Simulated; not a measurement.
## What other settings do to the phonons of (CdS)1(MgS)3 [001] superlattice, started as zinc blende

Wanted: the effect of changed and faulty phonon settings on (CdS)1(MgS)3 [001] superlattice, started as zinc blende.

Program: an electronic-structure code. Level of theory: DFT PBEsol, scalar-relativistic, plane waves, PAW. Results are calculated unless marked as measured.

The structure was built from a prototype and need not be the compound's stable phase.

### Step 1. The starting structure

Symmetry: P-4m2, No. 115, tetragonal system. The conventional cell has a = 4.036 Å, b = 4.036 Å, c = 11.333 Å, α = 90.00°, β = 90.00°, γ = 90.00°. Nearest to Cd lie 4 S at 2.52 Å. Nearest to Mg lie 4 S at 2.44 to 2.45 Å. Nearest to Mg lie 4 S at 2.45 Å. Nearest to S lie 2 Mg at 2.44 Å and 2 Cd at 2.52 Å. S has 4 Mg at 2.45 Å nearest. Farther neighbours and most contacts between anions are not listed.

### Step 2. Zone-centre response

The cell comes from relaxations at this level that are not shown. The zone centre is the only wavevector solved here; it holds the modes that light can see, as far as symmetry allows. The response to a homogeneous field gives the Born charges and the dielectric tensor, and its change with displacement the Raman tensors.

Contents of input.yaml:

```yaml
crystal:
  lattice:
    - [2.8538707591, 2.8538707591, 0.0]
    - [-2.8538707591, 2.8538707591, 0.0]
    - [0.0, 0.0, 11.3326528972]
  atoms:
    - { symbol: Cd, position: [0.0, 0.0, 0.0] }
    - { symbol: Mg, position: [0.5, 0.5, 0.2543062425] }
    - { symbol: Mg, position: [0.0, 0.0, 0.5] }
    - { symbol: Mg, position: [0.5, 0.5, 0.7456937575] }
    - { symbol: S, position: [0.5, 0.0, 0.1325860847] }
    - { symbol: S, position: [1.0, 0.5, 0.3771313956] }
    - { symbol: S, position: [0.5, 0.0, 0.6228686044] }
    - { symbol: S, position: [1.0, 0.5, 0.8674139153] }
kpoints:
  mp_grid: { grid: [8, 8, 2] }
hamiltonian:
  xc: pbesol
scf:
  occupations: { method: fixed }
output:
  eigenvalues: true
phonons:
  method: dfpt
  dielectric: true
  rigid_motions: translations
  raman: true
```

Run with:

```
dft run input.yaml --threads 4 --pin off --max-ram 14336MiB --backend cpu --events-out ev --progress --plain --runs-dir out
```

Numbers of over 12 decimals in the logs are rounded to 6 here.

The program printed:

```text
Engine: dft, aarch64-unknown-linux-gnu
Pseudopotentials: kind: paw
Pseudopotential: Cd, paw, valence charge 20, recommended cutoff 420 eV (normal), Cd.paw
Pseudopotential: Mg, paw, valence charge 10, recommended cutoff 420 eV (normal), Mg.paw
Pseudopotential: S, paw, valence charge 6, recommended cutoff 420 eV (normal), S.paw
Functional definition: PBEsol
  exchange = pbesol_x
  correlation = pbesol_c
Crystal: 8 atoms, lattice volume = 184.599 Å³
Basis set: ecut = 420 eV, 3605 PW (Γ), exchange–correlation on 54×54×160 points (8 copies of the dense FFT grid, shifted against one another)
Bands: 45, of which v1, the nominal top of the filled ones, is band 37 counted from 1 (36 counted from 0)
Symmetry: 8 space group operations
k-points: 68 of 128 (irreducible under 1 space group operation, time reversal used)
Non-local potential: Cd, projectors of the file, l = 0: 3, l = 1: 2, l = 2: 2, l = 3: 1
Non-local potential: Mg, projectors of the file, l = 0: 3, l = 1: 2, l = 2: 1
Non-local potential: S, projectors of the file, l = 0: 2, l = 1: 2, l = 2: 2
PAW form: soft (Blöchl's): semilocal exchange-correlation on the pseudo side does not see the compensation charge
PAW frozen core: Cd, regenerated for the run's functional, and the local potential with it (the file was generated under x = pbe(κ = 0.804, μ = 0.219515), c = pbe(β = 0.066725))
PAW frozen core: Mg, regenerated for the run's functional, and the local potential with it (the file was generated under x = pbe(κ = 0.804, μ = 0.219515), c = pbe(β = 0.066725))
PAW frozen core: S, regenerated for the run's functional, and the local potential with it (the file was generated under x = pbe(κ = 0.804, μ = 0.219515), c = pbe(β = 0.066725))
PAW one-centre angular grid: Cd, 590 points (default); XC on 64 Gauss nodes
PAW one-centre angular grid: Mg, 110 points (default); XC on 64 Gauss nodes
PAW one-centre angular grid: S, 110 points (default); XC on 64 Gauss nodes
Initial density: superposition of atomic densities (neutral atoms: chi_scale 0, normalization atom), corrected by the library's trained network
Initial wavefunctions: pseudopotential atomic-orbital guess
Functional: x = pbesol(κ = 0.804, μ = 0.123457), c = pbesol(β = 0.046)
SCF iter   1: F=—  HF=-17469.516859 eV  |F-HF|=—  |Δ(HF+E_count)|=         —  Δρ=4.01e-3  dr2=4.58e-2  ethr=1.77e-3  ⟨swp⟩=4.8  Hψ=9724  notcnv=0  defer=374
preconditioner: auto → Resta (q_TF=auto, 2.343 Å⁻¹)  ε∞=4.0  [insulator: Δε(μ)=2.447 eV  Ē_g=10.244 eV  n_scr=48 (ndim 8)  ℏωp=17.7 eV  f_vac=0.044  ε∞_Penn≈4.0]
SCF iter   2: F=—  HF=-17469.506200 eV  |F-HF|=—  |Δ(HF+E_count)|=   1.07e-2  Δρ=1.59e-3  dr2=7.95e-3  ethr=6.19e-5  ⟨swp⟩=2.1  Hψ=4640  notcnv=0  defer=408
SCF iter   3: F=—  HF=-17469.504516 eV  |F-HF|=—  |Δ(HF+E_count)|=   1.68e-3  Δρ=4.20e-4  dr2=3.88e-4  ethr=1.07e-5  ⟨swp⟩=2.0  Hψ=4377  notcnv=0  defer=408
SCF iter   4: F=—  HF=-17469.504624 eV  |F-HF|=—  |Δ(HF+E_count)|=   1.08e-4  Δρ=1.34e-4  dr2=4.91e-5  ethr=5.25e-7  ⟨swp⟩=2.0  Hψ=3700  notcnv=0  defer=406
SCF iter   5: F=—  HF=-17469.504631 eV  |F-HF|=—  |Δ(HF+E_count)|=   7.16e-6  Δρ=4.06e-5  dr2=2.73e-6  ethr=6.64e-8  ⟨swp⟩=2.0  Hψ=5104  notcnv=0  defer=242
SCF iter   6: F=—  HF=-17469.504642 eV  |F-HF|=—  |Δ(HF+E_count)|=   1.12e-5  Δρ=1.68e-5  dr2=4.47e-7  ethr=3.68e-9  ⟨swp⟩=2.0  Hψ=5116  notcnv=0  defer=223
SCF iter   7: F=—  HF=-17469.504642 eV  |F-HF|=—  |Δ(HF+E_count)|=   1.18e-7  Δρ=2.83e-6  dr2=1.72e-8  ethr=6.05e-10  ⟨swp⟩=2.0  Hψ=5104  notcnv=0  defer=223
SCF iter   8: F=—  HF=-17469.504642 eV  |F-HF|=—  |Δ(HF+E_count)|=   2.52e-8  Δρ=7.14e-7  dr2=9.45e-10  ethr=2.32e-11  ⟨swp⟩=2.2  Hψ=4326  notcnv=0  defer=223
SCF iter   9: F=-17469.504642 eV  HF=-17469.504642 eV  |F-HF|=1.82e-11  |Δ(HF+E_count)|=  9.90e-10  Δρ=1.28e-7  dr2=4.84e-11  ethr=1.00e-12  ⟨swp⟩=15.2  Hψ=19878  notcnv=0
SCF 1 converged in 9 iterations: F = -17469.504642 eV  dr2 = 4.84e-11
  greatest PAW one-centre occupation: 1.000 electrons in one spin orbital (limit 2), on the Cd atom at site 0 (counted from 0), in its partial waves of l = 0
DFPT response loops at Γ: preconditioner auto → Resta (q_TF=auto, 2.343 Å⁻¹)  ε∞=4.9 (no band partly filled); β = 1.00, the filter's whole step (`scf.mixing.beta` (0.50) is not read by the response loops at its default; to damp them type it under 1.00, their step now; it binds the ground state too); Broyden in place of MSR1
── the response to a field inside a basis, on 10×10×4 k-points: an SCF that follows is theirs, and a resumed run solves both again ──
Bands: 38, of which v1, the nominal top of the filled ones, is band 37 counted from 1 (36 counted from 0)
k-points: 30
Initial density: handed on by an earlier stage of this run
Initial wavefunctions: pseudopotential atomic-orbital guess (no wavefunctions were taken with the density)
Eigensolver: Dense (30 Hₖ)
SCF iter   1: F=—  HF=-17469.356225 eV  |F-HF|=—  |Δ(HF+E_count)|=         —  Δρ=3.96e-4  dr2=9.03e-5  ethr=1.00e-1
preconditioner: auto → Resta (q_TF=auto, 2.343 Å⁻¹)  ε∞=5.1  [insulator: Δε(μ)=2.670 eV  Ē_g=8.765 eV  n_scr=48 (ndim 8)  ℏωp=17.7 eV  f_vac=0.035  ε∞_Penn≈5.1]
SCF iter   2: F=—  HF=-17469.356264 eV  |F-HF|=—  |Δ(HF+E_count)|=   3.92e-5  Δρ=2.09e-4  dr2=2.63e-5  ethr=1.22e-7
SCF iter   3: F=—  HF=-17469.356283 eV  |F-HF|=—  |Δ(HF+E_count)|=   1.92e-5  Δρ=2.97e-5  dr2=1.22e-6  ethr=3.55e-8
SCF iter   4: F=—  HF=-17469.356283 eV  |F-HF|=—  |Δ(HF+E_count)|=   9.79e-8  Δρ=8.22e-6  dr2=1.34e-7  ethr=1.65e-9
SCF iter   5: F=—  HF=-17469.356283 eV  |F-HF|=—  |Δ(HF+E_count)|=   2.38e-8  Δρ=2.91e-6  dr2=1.74e-8  ethr=1.81e-10
SCF iter   6: F=—  HF=-17469.356283 eV  |F-HF|=—  |Δ(HF+E_count)|=   2.17e-8  Δρ=5.33e-7  dr2=7.09e-10  ethr=2.35e-11
SCF iter   7: F=-17469.356283 eV  HF=-17469.356283 eV  |F-HF|=7.28e-12  |Δ(HF+E_count)|=  9.17e-10  Δρ=1.54e-7  dr2=2.66e-11  ethr=1.00e-12
SCF 1 converged in 7 iterations: F = -17469.356283 eV  dr2 = 2.66e-11
DFPT response loops at Γ: preconditioner auto → Resta (q_TF=auto, 2.343 Å⁻¹)  ε∞=4.7 (no band partly filled); β = 1.00, the filter's whole step (`scf.mixing.beta` (0.50) is not read by the response loops at its default; to damp them type it under 1.00, their step now; it binds the ground state too); Broyden in place of MSR1
DFPT response loops at Γ: mixed as the last ones told, above
WARN: field response: ε∞ stands inside a basis, on 10×10×4 points; the force constants stand on the 8×8×2 k-mesh, whose period is 11.70 times the interband length at k = (0.0000, 0.0000, 0.0000), direct gap 2.511 eV, under 14: take them and everything formed from them as unconverged, and compare with a denser kpoints.mp_grid
[...]
k-point 2: bands = [... 33 lower, 3.4939, 3.7934, 4.0061, 4.2176, 7.2427, 8.1096, 8.9821, 9.0825, ... 4 higher]
  k-point 67: bands = [... 33 lower, 2.6283, 2.7115, 2.7282, 2.7282, 8.3199, 8.3199, 8.6240, 8.6240, ... 4 higher]
--- Phonons (Γ-DFPT): 10 representative perturbations + reference, on 68 of 128 k-points (Σ response iterations 32) ---
  k mesh reduced under 1 symmetry operation, with k and −k counted as one. Each operation leaves every solved perturbation unchanged. A smaller set is not considered because the run solves the response to a homogeneous field
  ASR residual: 1.628e-4 → 0.000e0 eV/Å²; symmetrization residual: 8.199e-6 eV/Å²
  ASR residual per site (eV/Å²): 6.99e-6 3.48e-5 1.03e-4 3.48e-5 8.09e-5 1.63e-4 1.63e-4 8.09e-5
  Γ frequencies (cm⁻¹): 0.00 0.00 0.00 59.86 59.86 88.83 88.83 110.80 110.80 124.58 170.46 249.42 253.64 253.64 281.21 327.00 327.68 327.68 329.48 329.48 340.03 340.03 366.40 388.93
  ε∞ (high-frequency dielectric tensor):
        4.601468     0.000000     0.000000
        0.000000     4.601468    -0.000000
        0.000000    -0.000000     4.543066
  ε⁰ (static dielectric tensor: ions relaxed, cell fixed):
        7.326192    -0.000000     0.000000
       -0.000000     7.326192     0.000000
        0.000000     0.000000     7.246753
  ε⁰ − ε∞ (ionic part):
        2.724724    -0.000000     0.000000
       -0.000000     2.724724     0.000000
        0.000000     0.000000     2.703687
  softest optical mode at Γ: 59.86 cm⁻¹; the repairs (sum rule, projections) moved no ω² at Γ by more than (1.90 cm⁻¹)²
  Born effective charges Z* (e; rows j = field, columns β = displacement):
    site 0:
         2.10058   -0.00000    0.00000
        -0.00000    2.10058   -0.00000
         0.00000   -0.00000    1.75369
    site 1:
         1.87281   -0.03619    0.00000
        -0.03619    1.87281   -0.00000
        -0.00000   -0.00000    1.96205
    site 2:
         1.89899   -0.00000   -0.00000
        -0.00000    1.89899   -0.00000
         0.00000   -0.00000    2.04452
    site 3:
         1.87281    0.03619    0.00000
         0.03619    1.87281   -0.00000
         0.00000   -0.00000    1.96205
    site 4:
        -1.94904   -0.12259   -0.00000
        -0.12259   -1.94904    0.00000
        -0.00000    0.00000   -1.83971
    site 5:
        -1.92355   -0.00347   -0.00000
        -0.00347   -1.92355    0.00000
         0.00000    0.00000   -2.02145
    site 6:
        -1.92355    0.00347    0.00000
         0.00347   -1.92355    0.00000
        -0.00000    0.00000   -2.02145
    site 7:
        -1.94904    0.12259   -0.00000
         0.12259   -1.94904    0.00000
        -0.00000    0.00000   -1.83971
  Z* charge neutrality: 2.094e-2 e pre-enforcement
  solved inside a basis spanned on kpoints, on 10×10×4 k-points transformed towards the longest dipole: ε∞ is read to err by 1.8e-2, Z* by 2.5e-2 e (field_mesh: kpoints solves on kpoints); Z* is corrected for what the basis lacks
  Raman tensors (in the event stream and the table raman_tensors.tsv): an entry may err by 1.7e-1 Å², one of the second-order susceptibility by 4.7e-1 pm/V (basis, points and sum rule); their sum over the sites missed zero by 1.638e-3 Å² ahead of its enforcement
  optical modes at Γ without the LO–TO term, one row a degenerate level:
      ω (cm⁻¹)  modes    IR ((D/Å)²/amu)  static Raman (Å⁴/amu)  depolarisation
         59.86      2             0.0706                 3.4014           0.750
         88.83      2             0.0018                 2.6673           0.750
        110.80      2             0.0252                 1.5188           0.750
        124.58      1             0.1087                 0.0178           0.750
        170.46      1             0.0000                 5.8135           0.116
        249.42      1             3.0119                 0.2123           0.750
        253.64      2             9.0238                 0.9087           0.750
        281.21      1             0.0000                 4.8336           0.174
        327.00      1            17.3612                 1.9726           0.750
        327.68      2             0.0012                 0.1556           0.750
        329.48      2            19.7878                19.9839           0.750
        340.03      2            14.6972                 0.3630           0.750
        366.40      1             2.1776                 0.7085           0.750
        388.93      1             0.0000                 0.5714           0.731
  optical modes at Γ + LO–TO along q̂ = [1.0000, 0.0000, 0.0000]:
      ω (cm⁻¹)  modes    IR ((D/Å)²/amu)  static Raman (Å⁴/amu)  depolarisation
         59.86      1             0.0353                 1.7007           0.750
         60.32      1             0.0139                 1.6309           0.750
         88.83      1             0.0009                 1.3336           0.750
         88.84      1             0.0003                 1.3387           0.750
        110.80      1             0.0126                 0.7594           0.750
        110.89      1             0.0047                 0.7433           0.750
        124.58      1             0.1087                 0.0178           0.750
        170.46      1             0.0000                 5.8135           0.116
        249.42      1             3.0119                 0.2123           0.750
        253.64      1             4.5119                 0.4543           0.750
        264.34      1             1.0104                 0.2239           0.750
        281.21      1             0.0000                 4.8336           0.174
        327.00      1            17.3612                 1.9726           0.750
        327.68      1             0.0006                 0.0778           0.750
        327.68      1             0.0000                 0.0903           0.750
        329.48      1             9.8939                 9.9920           0.750
        335.25      1             0.1150                 4.4456           0.750
        340.03      1             7.3486                 0.1815           0.750
        366.40      1             2.1776                 0.7085           0.750
        388.93      1             0.0000                 0.5714           0.731
        401.14      1            20.6595                25.7056           0.750
  optical modes at Γ + LO–TO along q̂ = [0.0000, 1.0000, 0.0000]:
      ω (cm⁻¹)  modes    IR ((D/Å)²/amu)  static Raman (Å⁴/amu)  depolarisation
         59.86      1             0.0353                 1.7007           0.750
         60.32      1             0.0139                 1.6309           0.750
         88.83      1             0.0009                 1.3336           0.750
         88.84      1             0.0003                 1.3387           0.750
        110.80      1             0.0126                 0.7594           0.750
[...]
optical modes at Γ + LO–TO along q̂ = [0.0000, 0.0000, 1.0000]:
      ω (cm⁻¹)  modes    IR ((D/Å)²/amu)  static Raman (Å⁴/amu)  depolarisation
[...]
110.80      2             0.0252                 1.5188           0.750
        125.23      1             0.0378                 0.0030           0.750
        170.46      1             0.0000                 5.8135           0.116
        253.64      2             9.0238                 0.9087           0.750
        256.46      1             0.6243                 0.1158           0.750
        281.21      1             0.0000                 4.8336           0.174
        327.68      2             0.0012                 0.1556           0.750
        329.48      2            19.7878                19.9839           0.750
        340.03      2            14.6972                 0.3630           0.750
        359.45      1             1.2743                 0.3993           0.750
        388.93      1             0.0000                 0.5714           0.731
        407.27      1            20.7230                16.1109           0.750
[key lines of the parts left out:]
SCF converged after 9 iterations
Free energy (F): -17469.504642 eV
Fermi energy:    4.235932 eV
```

Elapsed: 7.6 min, on 4 threads of Arm Neoverse V2, shared host; peak memory 2.9 GiB; 29 min of CPU time.

Numbers from this step:

* gap on the k-mesh: 2.511 eV
* volume per atom: 23.07 Å³
* sum-rule residual before enforcement: 1.63e-4 eV/Å²
* miss of the charge sum rule: 0.02094 e
* estimated error of the dielectric tensor: 0.01825
* estimated error of the Born charges: 0.02530 e
* point group: -42m
* highest optical mode at the zone centre (no LO-TO term): 388.9 cm⁻¹
* lowest optical zone-centre mode: 59.86 cm⁻¹
* mean high-frequency dielectric constant: 4.582
* largest Born charge (third of the trace): 1.985 e
* mean static dielectric constant: 7.300
* top of the zone-centre spectrum with the field: 407.3 cm⁻¹

Without the LO-TO term. Patterns of degenerate modes are one choice out of their space. Modes at Γ, with each element's share of the kinetic energy:

```csv
mode,frequency (cm⁻¹),symmetry,Cd %,Mg %,S %
1,0.0,acoustic,36,23,41
2,0.0,acoustic,36,23,41
3,0.0,acoustic,36,23,41
4,59.9,E,47,21,32
5,59.9,E,47,21,32
6,88.8,E,0,46,53
7,88.8,E,0,46,53
8,110.8,E,2,48,51
9,110.8,E,2,48,51
10,124.6,B2,44,20,36
11,170.5,A1,0,40,60
12,249.4,B2,19,23,58
13,253.6,E,15,1,84
14,253.6,E,15,1,84
15,281.2,A1,0,0,100
16,327.0,B2,0,71,29
17,327.7,E,0,52,48
18,327.7,E,0,52,48
19,329.5,E,0,55,45
20,329.5,E,0,55,45
21,340.0,E,0,54,46
22,340.0,E,0,54,46
23,366.4,B2,1,63,36
24,388.9,A1,0,60,40
```

Displacements in mode 5 (59.9 cm⁻¹), the largest set to 1:
```
Cd1 -0.28  0.97  0.00
Mg2  0.30 -0.70  0.00
Mg3  0.29 -1.00  0.00
Mg4  0.08 -0.64  0.00
S5   0.66 -0.21  0.00
S6   0.42 -0.84  0.00
S7   0.04 -0.73  0.00
S8  -0.65  0.17  0.00
```

Displacements in mode 12 (249.4 cm⁻¹), the largest set to 1:
```
Cd1  0.00  0.00 -0.45
Mg2  0.00  0.00  0.40
Mg3  0.00  0.00 -0.87
Mg4  0.00  0.00  0.40
S5   0.00  0.00  1.00
S6   0.00  0.00 -0.19
S7   0.00  0.00 -0.19
S8   0.00  0.00  1.00
```

Before it was imposed, the acoustic sum rule was missed by 1.6e-4 eV/Å² and the charge sum rule by 0.021 e. Small misses are needed for a sound result but don't prove that mesh and cutoff are converged. The lowest optical mode is real, 59.9 cm⁻¹.

The log warns of the k mesh: “the force constants stand on the 8×8×2 k-mesh, whose period is 11.70 times the interband length at k = (0.0000, 0.0000, 0.0000), direct gap 2.511 eV, under 14: take them and everything formed from them as unconverged”.

### Step 3. Test: a key typed from memory

The change under test: a key typed from memory. Against the base run the input also has no field response, no Raman tensors and a cap on SCF iterations.

Changes to input.yaml since step 2:

```diff
@@ -20,2 +20,3 @@
   occupations: { method: fixed }
+  max_iter: 100
 output:
@@ -24,4 +25,2 @@
   method: dfpt
-  dielectric: true
-  rigid_motions: translations
-  raman: true
+  qgrid: [2, 2, 2]
```

The program printed:

```text
Error: YAML parse error: error: line 26 column 3: unknown field `qgrid`, expected one of method, supercell, amplitude, qpath, qmesh, interpolated_qmesh, qpoints, eigenvectors, temperatures, dr2_threshold, exx_dynamical_matrix_threshold, symmetry_images, mixed_precision, dielectric, raman, dynamical_quadrupoles, non_analytic_term, field_mesh, carrier_screening, isolated, response_accuracy, lo_to_directions, rigid_moti [...]
  --> <input>:26:3
   |
24 | phonons:
25 |   method: dfpt
26 |   qgrid: [2, 2, 2]
   |   ^ unknown field `qgrid`, expected one of method, supercell, amplitude, qpath, qmesh, interpolated_qmesh, qpoints, eigenvectors, temperatures, dr2_threshold, exx_dynamical_matrix_threshold, symmetry_images, mixed_precision, dielectric, raman, dynamical_quadrupoles, non_analytic_term, field_mesh, carrier_screening, isolated, response_accuracy, lo_to_directions, rigid_motions, displaced_sites, displacement_patterns, masses, electron_phonon_deformation_potentials, third_order, lattice_thermal_conductivity, electrical_resistivity, superconductivity, electron_phonon_force_constants, electron_occupations, carrier_mobility, self_consistent, thermal_expansion, commensurate_couplings
```

It took 0.02 s on 4 threads; peak memory 0.022 GiB.

The input was rejected at the start.

The program's message: “Error: YAML parse error: error: line 26 column 3: unknown field `qgrid`, expected one of method, supercell, amplitude, qpath, qmesh, interpolated_qmesh, qpoints, eigenvectors, temperatures, dr2_thresh …”

A key was misspelt on purpose.

(Continued in part 2 of 2.)

[Logs are printed without paths, hosts, clocks, repeated set-up lines and the standing remarks that a program may print on its own settings, such as how far it seeks lower states.]

[Hosts, paths, dates, database ids (printed as entryN), source tags and the programs' standing remarks are cut or masked in the printed files.]
